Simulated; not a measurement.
# How many bands does the GW gap of GaN (honeycomb multilayer) need?

Wanted: a G0W0 gap for GaN (honeycomb multilayer) that is converged in bands and cutoff, or an estimate of the limit.

Main program and level: unnamed code; G0W0 on PBE, plane waves, PAW; PAW set soft_1.

## 1. The structure

The cell holds 4 atoms: 2 Ga and 2 N. Cell: a = 3.267 Å, b = 3.267 Å, c = 28.100 Å, α = 90.0°, β = 90.0°, γ = 120.0°. Regions: layer 1 (GaN-hc), 2 atoms (1 Ga and 1 N); layer 2 (GaN-hc), 2 atoms (1 Ga and 1 N). Vacuum lies along c.

The structure was relaxed with PBE-D3(BJ). The runs that relaxed it are not among those shown. The Coulomb interaction is cut off across the vacuum.

## 2. 127 empty bands, screening to 36 eV

G0W0 replaces the xc potential by the self-energy, built once from these orbitals. Only a window of levels is corrected, while the sums run over the empty bands that the input names. This step takes PAW set soft_1 files.

The input, input.yaml:

```yaml
crystal:
  lattice:
    - [3.2666589808, 0.0, 0.0]
    - [-1.6333294904, 2.8290096629, 0.0]
    - [0.0, 0.0, 28.1]
  atoms:
    - { symbol: Ga, position: [0.3333333333, 0.6666666667, 0.4589576017] }
    - { symbol: "N", position: [0.6666666667, 0.3333333333, 0.456421385] }
    - { symbol: Ga, position: [0.6666666667, 0.3333333333, 0.5410423983] }
    - { symbol: "N", position: [0.3333333333, 0.6666666667, 0.543578615] }
  periodic: [true, true, false]
kpoints:
  mp_grid: { grid: [6, 6, 1] }
hamiltonian:
  xc: pbe
  pseudopotentials: { kind: paw, paw: { folder: soft_1 } }
scf:
  occupations: { method: fixed }
gw:
  n_empty_bands: 127
  ecut_chi: 36
  qp_bands: [v2, c2]
  qp_kpoints: band_edges
  screening: { model: contour_deformation }
```

The run is started by

```console
$ dft run input.yaml --threads 4 --pin off --max-ram 17510MiB --backend cpu --events-out ev --progress --plain --runs-dir out
```

Numbers of over 12 decimals in the logs are rounded to 6 here.

The program printed:

```text
Engine: dft, aarch64-unknown-linux-gnu
Pseudopotentials: kind: paw
Pseudopotential: Ga, paw, valence charge 13, recommended cutoff 420 eV (normal), soft_1/Ga.paw
Pseudopotential: N, paw, valence charge 5, recommended cutoff 420 eV (normal), soft_1/N.paw
Functional definition: PBE
  parameter kappa = 0.804
  parameter beta = 0.066725
  exchange = pbe_x(kappa = kappa, mu = beta*pi^2/3)
  correlation = pbe_c(beta = beta)
Crystal: 4 atoms, lattice volume = 259.684 Å³
Basis set: ecut = 420 eV, 5169 PW (Γ)
Bands: 22, of which v1, the nominal top of the filled ones, is band 18 counted from 1 (17 counted from 0)
Symmetry: 12 space group operations
Space group: P-3m1 (ITA 164), of the structure as read, at distance tolerance 6.4e-5 Å
k-points: 7 of 36
Non-local potential: Ga, projectors of the file, l = 0: 2, l = 1: 2, l = 2: 3, l = 3: 1
Non-local potential: N, projectors of the file, l = 0: 2, l = 1: 2, l = 2: 1
PAW form: soft (Blöchl's): semilocal exchange-correlation on the pseudo side does not see the compensation charge
PAW one-centre angular grid: Ga, 590 points (default); XC on 64 Gauss nodes
PAW one-centre angular grid: N, 110 points (default); XC on 64 Gauss nodes
Initial density: superposition of atomic densities (neutral atoms: chi_scale 0, normalization atom)
Initial wavefunctions: pseudopotential atomic-orbital guess
Functional: x = pbe(κ = 0.804, μ = 0.219515), c = pbe(β = 0.066725)
SCF iter   1: F=—  HF=-8339.372371 eV  |F-HF|=—  |Δ(HF+E_count)|=         —  Δρ=7.25e-2  dr2=1.67e1  ethr=3.10e-3  ⟨swp⟩=6.0  Hψ=762  notcnv=0  defer=12
preconditioner: auto → none  [insulator: Δε(μ)=3.920 eV  Ē_g=15.490 eV  n_scr=16 (ndim 8)  ℏωp=13.8 eV  f_vac=0.756  ε∞_Penn≈1.8]
SCF iter   2: F=—  HF=-8336.013794 eV  |F-HF|=—  |Δ(HF+E_count)|=    3.36e0  Δρ=4.93e-2  dr2=5.14e0  ethr=3.10e-3  ⟨swp⟩=4.3  Hψ=465  notcnv=0  defer=10
SCF iter   3: F=—  HF=-8334.674900 eV  |F-HF|=—  |Δ(HF+E_count)|=    1.34e0  Δρ=1.18e-2  dr2=1.93e-1  ethr=3.10e-3  ⟨swp⟩=3.0  Hψ=415  notcnv=0  defer=11
SCF iter   4: F=—  HF=-8334.707962 eV  |F-HF|=—  |Δ(HF+E_count)|=   3.31e-2  Δρ=4.42e-3  dr2=1.40e-1  ethr=5.36e-4  ⟨swp⟩=3.7  Hψ=363  notcnv=0  defer=14
SCF iter   5: F=—  HF=-8334.662270 eV  |F-HF|=—  |Δ(HF+E_count)|=   4.57e-2  Δρ=1.20e-3  dr2=6.01e-3  ethr=3.88e-4  ⟨swp⟩=3.1  Hψ=299  notcnv=0  defer=14
SCF iter   6: F=—  HF=-8334.659744 eV  |F-HF|=—  |Δ(HF+E_count)|=   2.53e-3  Δρ=4.96e-4  dr2=6.88e-4  ethr=1.67e-5  ⟨swp⟩=3.0  Hψ=312  notcnv=0  defer=14
SCF iter   7: F=—  HF=-8334.659715 eV  |F-HF|=—  |Δ(HF+E_count)|=   2.93e-5  Δρ=2.38e-4  dr2=1.55e-4  ethr=1.91e-6  ⟨swp⟩=3.0  Hψ=380  notcnv=0  defer=14
SCF iter   8: F=—  HF=-8334.659665 eV  |F-HF|=—  |Δ(HF+E_count)|=   4.99e-5  Δρ=1.44e-4  dr2=9.87e-5  ethr=4.29e-7  ⟨swp⟩=2.9  Hψ=331  notcnv=0  defer=14
SCF iter   9: F=—  HF=-8334.659627 eV  |F-HF|=—  |Δ(HF+E_count)|=   3.80e-5  Δρ=2.16e-5  dr2=1.75e-6  ethr=2.74e-7  ⟨swp⟩=2.0  Hψ=267  notcnv=0  defer=14
SCF iter  10: F=—  HF=-8334.659625 eV  |F-HF|=—  |Δ(HF+E_count)|=   1.45e-6  Δρ=5.01e-6  dr2=1.33e-7  ethr=4.87e-9  ⟨swp⟩=3.3  Hψ=394  notcnv=0  defer=14
SCF iter  11: F=-8334.659625 eV  HF=-8334.659625 eV  |F-HF|=2.25e-8  |Δ(HF+E_count)|=   3.21e-8  Δρ=2.25e-6  dr2=2.55e-8  ethr=2.78e-10  ⟨swp⟩=8.9  Hψ=677  notcnv=0
SCF 1 converged in 11 iterations: F = -8334.659625 eV  dr2 = 2.55e-8
  greatest PAW one-centre occupation: 0.995 electrons in one spin orbital (limit 2), on the Ga atom at site 2 (counted from 0), in its partial waves of l = 2
NSCF: frozen V_eff on 7 k-points
G₀W₀ screening: q 1/7
[... further progress lines ...]
SCF converged after 11 iterations
Free energy (F): -8334.659625 eV
Harris-Foulkes:  -8334.659625 eV  (|F-HF|=2.25e-8)
Internal energy: -8334.659625 eV  (E = F + TS)
E sigma→0 (E₀):  -8334.659625 eV
Fermi energy:    -5.394857 eV
--- Per-component energies (eV) ---
  E_band       = -547.228098
  E_kinetic    = 478.837559
  E_local      = -73914.512815  (includes V_loc(G=0)·N_el)
  E_nonlocal   = -110.377671
  E_hartree    = 37063.881368
  E_xc         = -243.336556
  E_vxc        = -259.951204  (∫ρ·V_xc dr)
  E_paw        = -4247.383923  (= ΣΔE_a)
  E_vpaw       = -868.971782  (= ΣTr[D̂ρ^β])
  E_aug_tail   = 0.001391  (compensation charges beyond the density's cutoff)
  E_ewald      = 32638.231022
  E_smearing   = -0.000000  (= −TS)
  E_closure    = 0.000000  (closes the sum)
  Σ components = -8334.659625   (vs F -8334.659625, Δ=0.00e0)
--- Band table (eV; the first three rows and the last of 7) ---
  k-point 0: bands = [... 14 lower, -6.2517, -6.2517, -5.6726, -5.6726, -3.2905, -1.6962 (-1.6961°), -0.5524, -0.2365]
  k-point 1: bands = [... 14 lower, -7.3364, -6.7956, -6.0795, -5.7246, -1.9286, -1.0086 (-1.0086°), 0.0929, 0.3227]
  k-point 2: bands = [... 14 lower, -7.8031, -7.6977, -6.8248, -5.4284, -0.9581, -0.4909, 0.4890, 1.4897]
  k-point 6: bands = [... 14 lower, -10.3624, -9.0112, -6.0217, -6.0217, 0.6991, 0.6991, 2.4328, 2.5475]
  ° read free of the cell's end (the report's vacuum.weakly_bound_levels)
--- G₀W₀: contour deformation, 6 samples at zero and on the imaginary axis and 2 off it, 36 q-points, 127 empty bands' worth ---
  eigenvalues of the whole cell's RPA ε∞ on this k-mesh (on a slab, of 1 + 4πα/V) = 1.1562, 2.1196, 2.1196; static W/v taken at q = 0 is 0.636942
  gw.qp_kpoints: band_edges: 7 of 7 stored k-points solved, in 1 pass; an edge of the gap read off the rows below is read off those points alone
    ik  band        ε_KS         Σx   Σc(E_QP)       V_xc       Z   E_QP_lin       E_QP  E_QP is
     0    17     -5.6726   -24.1481     3.2478   -20.4515  0.7664    -6.1259    -6.1215  root
     0    18     -5.6726   -24.1481     3.2478   -20.4515  0.7664    -6.1259    -6.1215  root
     0    19     -3.2905    -9.8369    -2.8999   -13.7729  0.8084    -2.2294    -2.2544  root
     0    20     -1.6962   -11.1663    -3.0311   -15.7318  0.7887    -0.0825    -0.1618  root
     1    17     -6.0795   -23.5365     3.3357   -19.7428  0.7632    -6.5422    -6.5375  root
     1    18     -5.7246   -20.5004     3.2521   -16.7168  0.7556    -6.2632    -6.2561  root
     1    19     -1.9286    -9.6817    -2.8042   -13.6321  0.8014    -0.7480    -0.7824  root
     1    20     -1.0086    -8.2774    -2.7735   -12.3029  0.7993     0.2869     0.2434  root
     2    17     -6.8248   -22.5098     3.5144   -18.5304  0.7560    -7.2951    -7.2898  root
     2    18     -5.4284   -21.2437     3.3715   -17.4011  0.7534    -5.9049    -5.8995  root
     2    19     -0.9581    -7.5726    -3.2416   -11.9190  0.8021     0.1802     0.1467  root
     2    20     -0.4909    -8.8949    -3.3685   -13.5411  0.7937     0.8380     0.7868  root
     3    17     -6.9609   -20.4629     3.6133   -16.2071  0.7389    -7.6165    -7.6033  root
     3    18     -5.6147   -21.4800     3.4511   -17.5110  0.7513    -6.1394    -6.1326  root
     3    19     -1.2941    -7.9348    -3.3868   -12.3782  0.8053    -0.2089    -0.2376  root
     3    20      0.0033    -9.6271    -3.6544   -14.6548  0.7905     1.4417     1.3766  root
     4    17     -7.0666   -22.2831     3.5016   -18.2459  0.7541    -7.6096    -7.6022  root
     4    18     -5.3949   -21.1274     3.3412   -17.3254  0.7545    -5.8608    -5.8556  root
     4    19     -0.5402    -8.3015    -3.0601   -12.5620  0.7960     0.7048     0.6603  root
     4    20     -0.5339    -6.0099    -2.8978    -9.9116  0.8059     0.4961     0.4700  root
     5    17     -6.9553   -20.3948     3.5883   -16.1569  0.7399    -7.6173    -7.6048  root
     5    18     -5.4673   -21.6406     3.4449   -17.7361  0.7521    -5.9322    -5.9270  root
     5    19     -0.3426    -6.8210    -3.3674   -11.2526  0.7991     0.7528     0.7215  root
     5    20      0.6983    -7.7932    -3.5121   -12.6177  0.7767     2.0649     2.0107  root
     6    17     -6.0217   -21.1647     3.4777   -17.1520  0.7487    -6.5643    -6.5567  root
     6    18     -6.0217   -21.1647     3.4777   -17.1520  0.7487    -6.5643    -6.5567  root
     6    19      0.6991    -6.7948    -3.5682   -11.5710  0.7838     1.9536     1.9071  root
     6    20      0.6991    -6.7948    -3.5682   -11.5710  0.7838     1.9536     1.9071  root
```

Wall time 12 s (4 threads of Arm Neoverse V2, shared host); peak memory 0.76 GiB.

The column dr2 measures how far the density is from self-consistency, as an energy; F and HF (Harris–Foulkes) agree once it is small.

Numbers from this step:

```yaml
bands_summed: 145
plane_waves_in_the_screening_matrix: 141
q_points_in_the_mesh: 36
g0w0_gap_on_the_mesh: 3.601 eV
k_of_the_valence_top: 0.1667, 0.1667, 0
k_of_the_conduction_bottom: 0, 0, 0
starting_gap_on_the_mesh: 2.104 eV
z_at_the_valence_top: 0.7545
z_at_the_conduction_bottom: 0.8084
least_direct_g0w0_gap_on_the_computed_points: 3.867 eV
```

The gap on the mesh goes from 2.10 eV to 3.60 eV, a correction of +1.50 eV. Between the two edge states, bare exchange in place of the xc potential would open the gap by 7.74 eV, and correlation takes back 6.24 eV.

## 3. 309 empty bands, screening to 65 eV

Another rung: the empty bands reach about as high as the screening cutoff, so the two stay in balance.

Edit input.yaml of step 2 so:

```diff
@@ -18,5 +18,6 @@
   occupations: { method: fixed }
+  convergence: { dr2_threshold: 1.0e-10 }
 gw:
-  n_empty_bands: 127
-  ecut_chi: 36
+  n_empty_bands: 309
+  ecut_chi: 65.0
   qp_bands: [v2, c2]
```

The program printed:

```text
[...]
Crystal: 4 atoms, lattice volume = 259.684 Å³
Basis set: ecut = 420 eV, 5169 PW (Γ)
Bands: 22, of which v1, the nominal top of the filled ones, is band 18 counted from 1 (17 counted from 0)
Symmetry: 12 space group operations
[...]
k-points: 7 of 36
[...]
SCF iter   1: F=—  HF=-8339.372371 eV  |F-HF|=—  |Δ(HF+E_count)|=         —  Δρ=7.25e-2  dr2=1.67e1  ethr=3.10e-3  ⟨swp⟩=6.0  Hψ=762  notcnv=0  defer=12
[...]
SCF iter  13: F=-8334.659625 eV  HF=-8334.659625 eV  |F-HF|=1.82e-11  |Δ(HF+E_count)|=  1.35e-10  Δρ=7.73e-8  dr2=1.45e-11  ethr=1.00e-12  ⟨swp⟩=10.0  Hψ=784  notcnv=0
SCF 1 converged in 13 iterations: F = -8334.659625 eV  dr2 = 1.45e-11
[...]
NSCF: frozen V_eff on 7 k-points
G₀W₀ screening: q 1/7
[... further progress lines ...]
SCF converged after 13 iterations
Free energy (F): -8334.659625 eV
[...]
Internal energy: -8334.659625 eV  (E = F + TS)
E sigma→0 (E₀):  -8334.659625 eV
Fermi energy:    -5.394707 eV
[...]
--- Band table (eV; the first three rows and the last of 7) ---
  k-point 0: bands = [... 14 lower, -6.2516, -6.2516, -5.6725, -5.6725, -3.2904, -1.6961 (-1.6960°), -0.5524, -0.2365]
  k-point 1: bands = [... 14 lower, -7.3363, -6.7954, -6.0793, -5.7244, -1.9285, -1.0085 (-1.0085°), 0.0929, 0.3227]
  k-point 2: bands = [... 14 lower, -7.8029, -7.6975, -6.8247, -5.4283, -0.9581, -0.4908, 0.4890, 1.4897]
  k-point 6: bands = [... 14 lower, -10.3622, -9.0111, -6.0216, -6.0216, 0.6992, 0.6992, 2.4330, 2.5477]
  ° read free of the cell's end (the report's vacuum.weakly_bound_levels)
[...]
bands read: the sum over 327 bands ends inside a degenerate multiplet in 2 slots, whose members it reads at an even weight; the widest, k=0: bands 327 to 328 (counted from 1) at 1/2 each
[...]
0    17     -5.6725   -24.1481     3.0522   -20.4514  0.7601    -6.3261    -6.3169  root
     0    18     -5.6725   -24.1481     3.0522   -20.4514  0.7601    -6.3261    -6.3169  root
     0    19     -3.2904    -9.8368    -2.9756   -13.7728  0.8033    -2.3102    -2.3300  root
     0    20     -1.6961   -11.1662    -3.2251   -15.7316  0.7825    -0.3040    -0.3557  root
     1    17     -6.0793   -23.5364     3.1267   -19.7428  0.7575    -6.7566    -6.7463  root
     1    18     -5.7244   -20.5003     3.0800   -16.7167  0.7500    -6.4407    -6.4279  root
     1    19     -1.9285    -9.6816    -2.9292   -13.6319  0.7968    -0.8824    -0.9074  root
     1    20     -1.0085    -8.2771    -2.9338   -12.3023  0.7948     0.1161     0.0830  root
[...]
6    17     -6.0216   -21.1646     3.2893   -17.1519  0.7429    -6.7590    -6.7449  root
     6    18     -6.0216   -21.1646     3.2893   -17.1519  0.7429    -6.7590    -6.7449  root
     6    19      0.6992    -6.7948    -3.7958   -11.5710  0.7807     1.7071     1.6796  root
     6    20      0.6992    -6.7948    -3.7958   -11.5710  0.7807     1.7071     1.6796  root
```

It took 41 s on 4 threads; peak memory 1.6 GiB; 2.6 min of CPU time.

Numbers from this step:

| Quantity | Value |
| --- | --- |
| bands summed | 327 |
| plane waves in the screening matrix | 301 |
| q-points in the mesh | 36 |
| G0W0 gap on the mesh | 3.707 eV |
| k of the valence top | 0.1667, 0.1667, 0 |
| k of the conduction bottom | 0, 0, 0 |
| starting gap on the mesh | 2.104 eV |
| Z at the valence top | 0.7481 |
| Z at the conduction bottom | 0.8033 |
| least direct G0W0 gap on the computed points | 3.987 eV |

Against the run with 6×6×1 mesh, 127 empty bands, screening to 36 eV, PAW set soft_1 files, the gap moves by +0.11 eV.

## 4. Side by side

Times are wall times on 4 threads of Arm Neoverse V2, shared host, good to a factor of about two.

```
 mesh           files            frequency  bands summed  cutoff (eV)  start (eV)  G0W0 (eV)  time  host memory (GiB)
6×6×1  PAW set soft_1  contour deformation           145           36       2.104      3.601  12 s               0.76
6×6×1  PAW set soft_1  contour deformation           327           65       2.104      3.707  41 s                1.6
```

How the two edges are built up, in eV (the quasiparticle level is the starting level plus Σx plus Σc less Vxc):

```
      run               edge  start      Σx     Σc     Vxc     Z     QP
145 bands        valence top  -5.39  -21.13   3.34  -17.33  0.75  -5.86
145 bands  conduction bottom  -3.29   -9.84  -2.90  -13.77  0.81  -2.25
327 bands        valence top  -5.39  -21.13   3.16  -17.33  0.75  -6.04
327 bands  conduction bottom  -3.29   -9.84  -2.98  -13.77  0.80  -2.33
```

## 5. What came out

| Property | Result |
| --- | --- |
| 145 bands, 36 eV | 3.601 eV |
| 327 bands, 65 eV | 3.707 eV |
| estimated limit in bands and cutoff | 3.79 eV |
| mesh and start | 6×6×1, PBE |

A line in one over the bands through the two rungs gives 3.79 eV, +0.08 eV from the top rung; with two points alone it is an unchecked estimate. The rungs stand 0.19 eV (145 bands) and 0.08 eV (327 bands) from it. From 145 to 327 bands the gap moves by +0.11 eV while the time grows 3.4-fold. Σc changes by −0.18 eV at the valence top and −0.08 eV at the conduction bottom, so the valence edge carries most of the change. The 6×6×1 mesh misses a band edge: over a band path and its finer mesh (run apart) the PBE gap is 2.04 eV, so the G0W0 gap over the zone may lie about 0.06 eV below its value on the mesh. The mesh in the plane is coarse for a sheet; gap and any exciton binding can still move on denser ones. The many-body steps are scalar-relativistic: spin-orbit coupling is not in them.

[Paths, hosts, dates, memory and timing lines, banners, echoed tables and standing remarks are left out of the program output.]

[Logs are printed without paths, hosts, clocks, repeated set-up lines and the standing remarks that a program may print on its own settings, such as how far it seeks lower states.]

[Runs of the session that timed out or met a known fault of the program may be left out.]

[Cells called generated may have been cut or substituted from an entry of the Crystallography Open Database or the Materials Project.]

[Hosts, paths, dates, database ids (printed as entryN), source tags and the programs' standing remarks are cut or masked in the printed files.]
